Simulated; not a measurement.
## C on Li(100): change of the work function

How does C on the top site change the work function of Li(100) as the layer fills?

Method: plane-wave DFT, PBEsol, built-in PAW.

### Step 1. Starting point

The cell holds 5 atoms: 5 Li. Its edges and angles: a = 3.490 Å, b = 3.490 Å, c = 24.980 Å, α = 90.0°, β = 90.0°, γ = 90.0°. Vacuum lies along c.

### Step 2. The clean slab

The bare slab comes first, as the zero from which every change is counted. The two lowest layers are held at bulk places and the upper ones relax. The dipole correction removes the false field that a one-sided slab makes across the periodic vacuum, so each face gets a flat vacuum level of its own.

The input, input.yaml:

```yaml
crystal:
  lattice:
    - [3.49, 0.0, 0.0]
    - [0.0, 3.49, 0.0]
    - [0.0, 0.0, 24.98]
  atoms:
    - { symbol: Li, position: [0.0, 0.0, 0.3602882306] }
    - { symbol: Li, position: [0.5, 0.5, 0.4301441153] }
    - { symbol: Li, position: [0.0, 0.0, 0.5] }
    - { symbol: Li, position: [0.5, 0.5, 0.5698558847] }
    - { symbol: Li, position: [0.0, 0.0, 0.6397117694] }
kpoints:
  mp_grid: { grid: [9, 9, 1] }
hamiltonian:
  xc: pbesol
scf:
  occupations: { method: fermi_dirac, width: 0.1 }
  convergence: { dr2_threshold: 1.0e-08 }
efield:
  axis: 3
  dipole_correction: true
  ramp_position: 0.97
  ramp_width: 0.06
relax:
  f_tol: 0.02
  max_steps: 60
  constraints: [{ sites: [0, 1] }]
output:
  write_potential: true
  write_density: true
  volumetric_format: npy
```

On the command line:

```console
> dft run input.yaml --threads 4 --pin off --max-ram 6144MiB --backend cpu --events-out ev --progress --plain --runs-dir out
```

Numbers of over 12 decimals in the logs are rounded to 6 here.

The log of the run:

```text
Engine: dft, aarch64-unknown-linux-gnu
Pseudopotentials: kind: paw
Pseudopotential: Li, paw, valence charge 3, recommended cutoff 420 eV (normal), Li.paw
Functional definition: PBEsol
  exchange = pbesol_x
  correlation = pbesol_c
Crystal: 5 atoms, lattice volume = 304.259 Å³
Basis set: ecut = 420 eV, 5903 PW (Γ), exchange–correlation on 48×48×360 points (8 copies of the dense FFT grid, shifted against one another)
Bands: 13, of which v1, the nominal top of the filled ones, is band 8 counted from 1 (7 counted from 0)
Symmetry: 8 space group operations
k-points: 15 of 81
Non-local potential: Li, projectors of the file, l = 0: 3, l = 1: 2, l = 2: 1
PAW form: soft (Blöchl's): semilocal exchange-correlation on the pseudo side does not see the compensation charge
PAW one-centre angular grid: Li, 110 points (default); XC on 64 Gauss nodes
Initial density: superposition of atomic densities (neutral atoms: chi_scale 0, normalization atom), corrected by the library's trained network
Initial wavefunctions: pseudopotential atomic-orbital guess
Functional: x = pbesol(κ = 0.804, μ = 0.123457), c = pbesol(β = 0.046)
SCF iter   1: F=—  HF=-1014.288812 eV  |F-HF|=—  |Δ(HF+E_count)|=         —  Δρ=1.00e-3  dr2=4.72e-3  ethr=1.77e-3  p=0.000 e·Å  D=8.57e-15 V/Å  ΔV_dip=-0.00 eV  dr2_dipole=2.04e-11  V_vac-E_F(+/−)=2.86/2.86 eV  ⟨swp⟩=7.3  Hψ=1409  notcnv=0
efield: sawtooth ramp at fractional position 0.9700 (set: `efield.ramp_position`, or a place that a band, a saddle search or an elastic batch's reference lends), width 0.0600; the density the first Hamiltonian is built on has a dipole p = 0.000 e·Å; the dipole correction subtracts the counter field D = 8.57e-15 V/Å, which shifts the + side's vacuum level by -0.00 eV against the − side's; the planar-averaged density in the ramp window peaks in size at 7.9e-6 e/Å³
preconditioner: auto → LDOS  [metal: Δε(μ)=0.122 eV  Ē_g=3.361 eV  σ=0.100 eV  W_gap=0.28  n_scr=12 (ndim 8)  ℏωp=4.8 eV  f_vac=0.528  D(μ)=2.31/eV (n_scr^D=8)  β→1.0]
SCF iter   2: F=—  HF=-1014.285195 eV  |F-HF|=—  |Δ(HF+E_count)|=   3.62e-3  Δρ=2.71e-4  dr2=1.57e-4  ethr=3.14e-5  p=0.000 e·Å  D=2.69e-6 V/Å  ΔV_dip=-0.00 eV  dr2_dipole=1.36e-9  V_vac-E_F(+/−)=2.97/2.97 eV  ⟨swp⟩=2.0  Hψ=466  notcnv=0
SCF iter   3: F=—  HF=-1014.285130 eV  |F-HF|=—  |Δ(HF+E_count)|=   6.52e-5  Δρ=5.77e-5  dr2=2.13e-5  ethr=1.05e-6  p=0.000 e·Å  D=2.08e-6 V/Å  ΔV_dip=-0.00 eV  dr2_dipole=2.97e-10  V_vac-E_F(+/−)=2.98/2.98 eV  ⟨swp⟩=2.0  Hψ=308  notcnv=0
SCF iter   4: F=—  HF=-1014.285097 eV  |F-HF|=—  |Δ(HF+E_count)|=   3.30e-5  Δρ=7.60e-6  dr2=1.03e-6  ethr=1.42e-7  p=0.000 e·Å  D=4.30e-7 V/Å  ΔV_dip=-0.00 eV  dr2_dipole=3.75e-12  V_vac-E_F(+/−)=2.99/2.99 eV  ⟨swp⟩=1.9  Hψ=220  notcnv=0
SCF iter   5: F=—  HF=-1014.285103 eV  |F-HF|=—  |Δ(HF+E_count)|=   6.04e-6  Δρ=1.97e-6  dr2=8.41e-8  ethr=6.84e-9  p=0.000 e·Å  D=9.14e-8 V/Å  ΔV_dip=-0.00 eV  dr2_dipole=9.52e-14  V_vac-E_F(+/−)=2.99/2.99 eV  ⟨swp⟩=2.0  Hψ=224  notcnv=0
SCF iter   6: F=-1014.285103 eV  HF=-1014.285103 eV  |F-HF|=1.41e-9  |Δ(HF+E_count)|=   3.38e-8  Δρ=3.83e-7  dr2=9.68e-10  ethr=6.67e-11  p=0.000 e·Å  D=2.19e-8 V/Å  ΔV_dip=-0.00 eV  dr2_dipole=4.92e-13  V_vac-E_F(+/−)=2.99/2.99 eV  ⟨swp⟩=7.5  Hψ=903  notcnv=0
SCF 1 converged in 6 iterations: F = -1014.285103 eV  dr2 = 9.68e-10
  greatest PAW one-centre occupation: 0.999 electrons in one spin orbital (limit 2), on the Li atom at site 1 (counted from 0), in its partial waves of l = 0
relax step   1: F+E_penalty+E_count = -1014.28510335 eV  Δ(F+E_penalty+E_count) = +0.000e0 eV  max|allowed force component| = 9.980e-2 eV/Å  Δτ_max = 0.0000 Å  (6 SCF iters, accepted)
Initial density: handed on by an earlier stage of this run
Initial wavefunctions: those handed on with the density
iter 1 solved again at ethr=1.43e-3 eV; its pass at ethr=3.10e-3 eV (dr2=2.15e-1 eV) is discarded
SCF iter   1: F=—  HF=-1014.309583 eV  |F-HF|=—  |Δ(HF+E_count)|=         —  Δρ=1.64e-3  dr2=2.18e-1  ethr=1.43e-3  p=-0.000 e·Å  D=-1.50e-7 V/Å  ΔV_dip=0.00 eV  dr2_dipole=4.54e-2  V_vac-E_F(+/−)=3.02/3.02 eV  ⟨swp⟩=1.0  Hψ=1062  notcnv=0
efield: sawtooth ramp at fractional position 0.9700 (set: `efield.ramp_position`, or a place that a band, a saddle search or an elastic batch's reference lends), width 0.0600; the density the first Hamiltonian is built on has a dipole p = -0.000 e·Å; the dipole correction subtracts the counter field D = -1.50e-7 V/Å, which shifts the + side's vacuum level by +0.00 eV against the − side's; the planar-averaged density in the ramp window peaks in size at 1.2e-6 e/Å³
preconditioner: auto → LDOS  [metal: Δε(μ)=0.088 eV  Ē_g=3.400 eV  σ=0.100 eV  W_gap=0.21  n_scr=12 (ndim 8)  ℏωp=4.8 eV  f_vac=0.535  D(μ)=2.15/eV (n_scr^D=8)  β→1.0]
SCF iter   2: F=—  HF=-1014.294609 eV  |F-HF|=—  |Δ(HF+E_count)|=   1.50e-2  Δρ=5.47e-4  dr2=1.52e-2  ethr=1.43e-3  p=0.007 e·Å  D=4.04e-3 V/Å  ΔV_dip=-0.10 eV  dr2_dipole=5.77e-3  V_vac-E_F(+/−)=2.88/2.98 eV  ⟨swp⟩=1.7  Hψ=211  notcnv=0
SCF iter   3: F=—  HF=-1014.294186 eV  |F-HF|=—  |Δ(HF+E_count)|=   4.23e-4  Δρ=1.12e-4  dr2=2.19e-4  ethr=1.01e-4  p=0.003 e·Å  D=1.72e-3 V/Å  ΔV_dip=-0.04 eV  dr2_dipole=9.67e-6  V_vac-E_F(+/−)=2.93/2.98 eV  ⟨swp⟩=1.5  Hψ=216  notcnv=0
SCF iter   4: F=—  HF=-1014.294192 eV  |F-HF|=—  |Δ(HF+E_count)|=   5.99e-6  Δρ=2.39e-5  dr2=1.79e-5  ethr=1.46e-6  p=0.002 e·Å  D=1.02e-3 V/Å  ΔV_dip=-0.03 eV  dr2_dipole=1.04e-5  V_vac-E_F(+/−)=2.95/2.98 eV  ⟨swp⟩=1.1  Hψ=204  notcnv=0
SCF iter   5: F=—  HF=-1014.294158 eV  |F-HF|=—  |Δ(HF+E_count)|=   3.37e-5  Δρ=6.75e-6  dr2=1.26e-6  ethr=1.19e-7  p=0.001 e·Å  D=6.23e-4 V/Å  ΔV_dip=-0.02 eV  dr2_dipole=9.45e-9  V_vac-E_F(+/−)=2.96/2.97 eV  ⟨swp⟩=1.6  Hψ=208  notcnv=0
SCF iter   6: F=—  HF=-1014.294161 eV  |F-HF|=—  |Δ(HF+E_count)|=   2.38e-6  Δρ=2.05e-6  dr2=4.59e-8  ethr=8.37e-9  p=0.001 e·Å  D=4.61e-4 V/Å  ΔV_dip=-0.01 eV  dr2_dipole=6.26e-10  V_vac-E_F(+/−)=2.96/2.97 eV  ⟨swp⟩=1.9  Hψ=216  notcnv=0
SCF iter   7: F=-1014.294161 eV  HF=-1014.294161 eV  |F-HF|=4.15e-11  |Δ(HF+E_count)|=   2.05e-8  Δρ=3.93e-7  dr2=1.94e-9  ethr=6.67e-11  p=0.001 e·Å  D=4.26e-4 V/Å  ΔV_dip=-0.01 eV  dr2_dipole=4.19e-10  V_vac-E_F(+/−)=2.96/2.97 eV  ⟨swp⟩=7.4  Hψ=883  notcnv=0
SCF 2 converged in 7 iterations: F = -1014.294161 eV  dr2 = 1.94e-9
  greatest PAW one-centre occupation: 0.999 electrons in one spin orbital (limit 2), on the Li atom at site 2 (counted from 0), in its partial waves of l = 0
relax step   2: F+E_penalty+E_count = -1014.29416086 eV  Δ(F+E_penalty+E_count) = -9.058e-3 eV  max|allowed force component| = 2.164e-2 eV/Å  Δτ_max = 0.1525 Å  (7 SCF iters, accepted)
iter 1 solved again at ethr=1.05e-3 eV; its pass at ethr=3.10e-3 eV (dr2=1.57e-1 eV) is discarded
SCF iter   1: F=—  HF=-1014.307399 eV  |F-HF|=—  |Δ(HF+E_count)|=         —  Δρ=1.46e-3  dr2=1.60e-1  ethr=1.05e-3  p=0.001 e·Å  D=4.26e-4 V/Å  ΔV_dip=-0.01 eV  dr2_dipole=3.12e-2  V_vac-E_F(+/−)=3.00/3.01 eV  ⟨swp⟩=1.0  Hψ=1068  notcnv=0
efield: sawtooth ramp at fractional position 0.9700 (set: `efield.ramp_position`, or a place that a band, a saddle search or an elastic batch's reference lends), width 0.0600; the density the first Hamiltonian is built on has a dipole p = 0.001 e·Å; the dipole correction subtracts the counter field D = 4.26e-4 V/Å, which shifts the + side's vacuum level by -0.01 eV against the − side's; the planar-averaged density in the ramp window peaks in size at 7.7e-7 e/Å³
preconditioner: auto → LDOS  [metal: Δε(μ)=0.113 eV  Ē_g=3.422 eV  σ=0.100 eV  W_gap=0.27  n_scr=12 (ndim 8)  ℏωp=4.8 eV  f_vac=0.541  D(μ)=2.09/eV (n_scr^D=8)  β→1.0]
SCF iter   2: F=—  HF=-1014.296876 eV  |F-HF|=—  |Δ(HF+E_count)|=   1.05e-2  Δρ=4.80e-4  dr2=1.22e-2  ethr=1.05e-3  p=0.006 e·Å  D=3.84e-3 V/Å  ΔV_dip=-0.10 eV  dr2_dipole=4.43e-3  V_vac-E_F(+/−)=2.86/2.96 eV  ⟨swp⟩=1.9  Hψ=219  notcnv=0
SCF iter   3: F=—  HF=-1014.296485 eV  |F-HF|=—  |Δ(HF+E_count)|=   3.91e-4  Δρ=9.83e-5  dr2=1.71e-4  ethr=8.13e-5  p=0.002 e·Å  D=1.47e-3 V/Å  ΔV_dip=-0.04 eV  dr2_dipole=5.63e-6  V_vac-E_F(+/−)=2.92/2.96 eV  ⟨swp⟩=1.5  Hψ=216  notcnv=0
SCF iter   4: F=—  HF=-1014.296497 eV  |F-HF|=—  |Δ(HF+E_count)|=   1.25e-5  Δρ=2.04e-5  dr2=1.32e-5  ethr=1.14e-6  p=0.001 e·Å  D=6.73e-4 V/Å  ΔV_dip=-0.02 eV  dr2_dipole=7.64e-6  V_vac-E_F(+/−)=2.94/2.96 eV  ⟨swp⟩=1.2  Hψ=208  notcnv=0
SCF iter   5: F=—  HF=-1014.296464 eV  |F-HF|=—  |Δ(HF+E_count)|=   3.33e-5  Δρ=5.80e-6  dr2=1.08e-6  ethr=8.83e-8  p=0.000 e·Å  D=2.51e-4 V/Å  ΔV_dip=-0.01 eV  dr2_dipole=5.60e-9  V_vac-E_F(+/−)=2.95/2.96 eV  ⟨swp⟩=1.7  Hψ=216  notcnv=0
SCF iter   6: F=—  HF=-1014.296466 eV  |F-HF|=—  |Δ(HF+E_count)|=   2.06e-6  Δρ=1.75e-6  dr2=3.16e-8  ethr=7.22e-9  p=0.000 e·Å  D=1.18e-4 V/Å  ΔV_dip=-0.00 eV  dr2_dipole=8.64e-12  V_vac-E_F(+/−)=2.96/2.96 eV  ⟨swp⟩=1.7  Hψ=213  notcnv=0
SCF iter   7: F=-1014.296466 eV  HF=-1014.296466 eV  |F-HF|=2.39e-12  |Δ(HF+E_count)|=   1.38e-8  Δρ=3.11e-7  dr2=1.06e-9  ethr=6.67e-11  p=0.000 e·Å  D=9.67e-5 V/Å  ΔV_dip=-0.00 eV  dr2_dipole=1.56e-10  V_vac-E_F(+/−)=2.96/2.96 eV  ⟨swp⟩=7.3  Hψ=875  notcnv=0
SCF 3 converged in 7 iterations: F = -1014.296466 eV  dr2 = 1.06e-9
  greatest PAW one-centre occupation: 1.000 electrons in one spin orbital (limit 2), on the Li atom at site 2 (counted from 0), in its partial waves of l = 0
relax step   3: F+E_penalty+E_count = -1014.29646606 eV  Δ(F+E_penalty+E_count) = -2.305e-3 eV  max|allowed force component| = 1.092e-2 eV/Å  Δτ_max = 0.1350 Å  (7 SCF iters, accepted)
NSCF: frozen V_eff on 15 k-points
the band table was solved once a step of the walk had ended and its energy, with any forces and stress, was formed, with the checks that follow a solve (1601 applications of the Hamiltonian). They found nothing against the state; the energy, forces and stress were not computed again (output.eigenvalues in the input reference)
WARN: The output density's exchange-correlation potential varies sharply where the density is thin. Do not read a vacuum level from v_tot or v_xc, or from such a field of the output density. On a cell that repeats whose density bears no net charge and no dipole along the vacuum's axis use v_es (v_loc + v_h of the components); under efield.dipole_correction with no amplitude use v_es + v_field, which holds any externa [...]
SCF converged after 7 iterations
Free energy (F): -1014.296466 eV
Harris-Foulkes:  -1014.296466 eV  (|F-HF|=2.39e-12)
Internal energy: -1014.219675 eV  (E = F + TS)
E sigma→0 (E₀):  -1014.258071 eV
Entropy (-TS):   -0.076791 eV (-15.358 meV/atom)
Fermi energy:    -1.519052 eV
Dipole field:    D = 0.000083 V/Å  (p = 0.000140 e·Å, saw-weighted, corrected)
Work function:   Φ+ = 2.9574 eV   Φ− = 2.9594 eV
Levels:          The Fermi level and band energies are counted from a zero that moves with the ramp; work functions are not
--- Per-component energies (eV) ---
  E_band       = -491.727163
  E_kinetic    = 104.207564
  E_local      = -3772.598824  (includes V_loc(G=0)·N_el)
  E_nonlocal   = -166.128302
  E_hartree    = 1731.584492
  E_xc         = -48.194264
  E_vxc        = -62.373012  (∫ρ·V_xc dr)
  E_paw        = -97.900921  (= ΣΔE_a)
  E_vpaw       = -58.005038  (= ΣTr[D̂ρ^β])
  E_aug_tail   = 0.000084  (compensation charges beyond the density's cutoff)
  E_efield     = 0.000000  (sawtooth field / dipole correction)
  E_vefield    = 0.000161  (∫n·V_field dr)
  E_ewald      = 1234.810496
  E_smearing   = -0.076791  (= −TS)
  E_closure    = -0.000000  (closes the sum)
  Σ components = -1014.296466   (vs F -1014.296466, Δ=0.00e0)
--- Forces (eV/Å), atoms counted from 1 ---
  atom   1  Li    -0.00000000     0.00000000    -0.01172525
  atom   2  Li     0.00000000     0.00000000     0.00082473
  atom   3  Li    -0.00000000     0.00000000     0.01092159
  atom   4  Li     0.00000000     0.00000000     0.00842215
  atom   5  Li     0.00000000     0.00000000    -0.00844069
  max |Σ_I F_I| component: 2.53e-6 eV/Å
--- Band table (eV; the first three rows and the last of 15) ---
  k-point 0: bands = [... 4 lower, -47.3911, -4.8233, -4.0322, -2.8215, -1.5337, -0.3042, 1.1180, 1.3379, ... 1 higher]
  k-point 1: bands = [... 4 lower, -47.3913, -4.7099, -3.9166, -2.7047, -1.4121, -0.1824, 1.2351, 1.4794, ... 1 higher]
  k-point 2: bands = [... 4 lower, -47.3921, -4.3684, -3.5707, -2.3618, -1.0745, 0.0860, 1.0939, 1.3952, ... 1 higher]
  k-point 14: bands = [... 4 lower, -47.3924, -1.4373, -1.0192, -0.4528, 0.0653, 0.8747, 1.6083, 1.6440, ... 1 higher]
--- Relaxed structure (3 steps of the walk, 3 accepted, 0 SCFs on fresh bases) ---
  F+E_penalty+E_count = -1014.29646606 eV   max|allowed force component| = 1.092e-2 eV/Å
  atoms:
    - { symbol: Li, position: [0.0, 0.0, 0.360288] }
    - { symbol: Li, position: [0.5, 0.5, 0.4301441153] }
    - { symbol: Li, position: [0, 0.0, 0.494211] }
    - { symbol: Li, position: [0.5, 0.5, 0.559170] }
    - { symbol: Li, position: [0, 0.0, 0.630271] }
```

Wall time 3 s (4 threads of Arm Neoverse V2, shared host); peak memory 0.52 GiB.

The steps of the relaxation:

```
step  energy less that of the first step (eV)  largest force component (eV/Å)
   1                                   0.0000                          0.0998
   2                                  -0.0091                          0.0216
   3                                  -0.0114                          0.0109
```

Forces are held to the 8 operations that the run works with; a distortion that breaks them can't arise in this run.

The atoms that moved most (Å):

```
atom     dx     dy      dz  length
 Li4  0.000  0.000  -0.267   0.267
 Li5  0.000  0.000  -0.236   0.236
 Li3  0.000  0.000  -0.145   0.145
```

The relaxed structure:

```cif
data_structure
_symmetry_space_group_name_H-M 'P 1'
_symmetry_Int_Tables_number 1
_cell_length_a 3.4900
_cell_length_b 3.4900
_cell_length_c 24.9800
_cell_angle_alpha 90.000
_cell_angle_beta 90.000
_cell_angle_gamma 90.000
_cell_volume 304.26
loop_
_atom_site_label
_atom_site_type_symbol
_atom_site_fract_x
_atom_site_fract_y
_atom_site_fract_z
_atom_site_occupancy
Li1 Li 0.00000 0.00000 0.36029 1
Li2 Li 0.50000 0.50000 0.43014 1
Li3 Li 0.00000 0.00000 0.49421 1
Li4 Li 0.50000 0.50000 0.55917 1
Li5 Li 0.00000 0.00000 0.63027 1
```

Numbers from this step:

```
energy at zero smearing   : -1014.2581 eV
work function, upper face : 2.957 eV
dipole along the normal   : 1.40e-4 e·Å
```

Running mean over 1.745 Å of the planar mean; the ramp of the sawtooth is left out. The electron's electrostatic potential energy less the Fermi level by z:

```
z (Å)  electron's electrostatic potential energy less the Fermi level (eV)
  3.5                                                                 2.96
  4.0                                                                 2.96
  4.5                                                                 2.96
  5.0                                                                 2.95
  5.5                                                                 2.94
  6.0                                                                 2.90
  6.5                                                                 2.81
  7.0                                                                 2.59
  7.5                                                                 2.10
  8.0                                                                0.990
  8.5                                                               -0.298
  9.0                                                               -0.802
  9.5                                                               -0.805
 10.0                                                               -0.696
 10.5                                                               -0.654
 11.0                                                               -0.763
 11.5                                                               -0.945
 12.0                                                               -0.819
 12.5                                                               -0.735
 13.0                                                               -0.875
 13.5                                                               -0.811
 14.0                                                               -0.643
 14.5                                                               -0.600
 15.0                                                               -0.677
 15.5                                                               -0.808
 16.0                                                               -0.645
 16.5                                                                0.296
 17.0                                                                 1.64
 17.5                                                                 2.39
 18.0                                                                 2.72
 18.5                                                                 2.86
 19.0                                                                 2.92
 19.5                                                                 2.94
 20.0                                                                 2.95
 20.5                                                                 2.96
 21.0                                                                 2.96
 21.5                                                                 2.96
```

The relaxation took 3 steps and lowered the energy by 0.011 eV; the largest force on the free atoms ends at 0.011 eV/Å.

The work function of the upper face is 2.96 eV.

(Part 1 of 6 ends here.)

[Logs are printed without paths, hosts, clocks, repeated set-up lines and the standing remarks that a program may print on its own settings, such as how far it seeks lower states.]

[Hosts, paths, dates, database ids (printed as entryN), source tags and the programs' standing remarks are cut or masked in the printed files.]

[Maps of the electrostatic potential energy from the program leave out the sawtooth potential of an applied field or a dipole correction, so their vacuum need not be flat; planar profiles and work functions include it.]
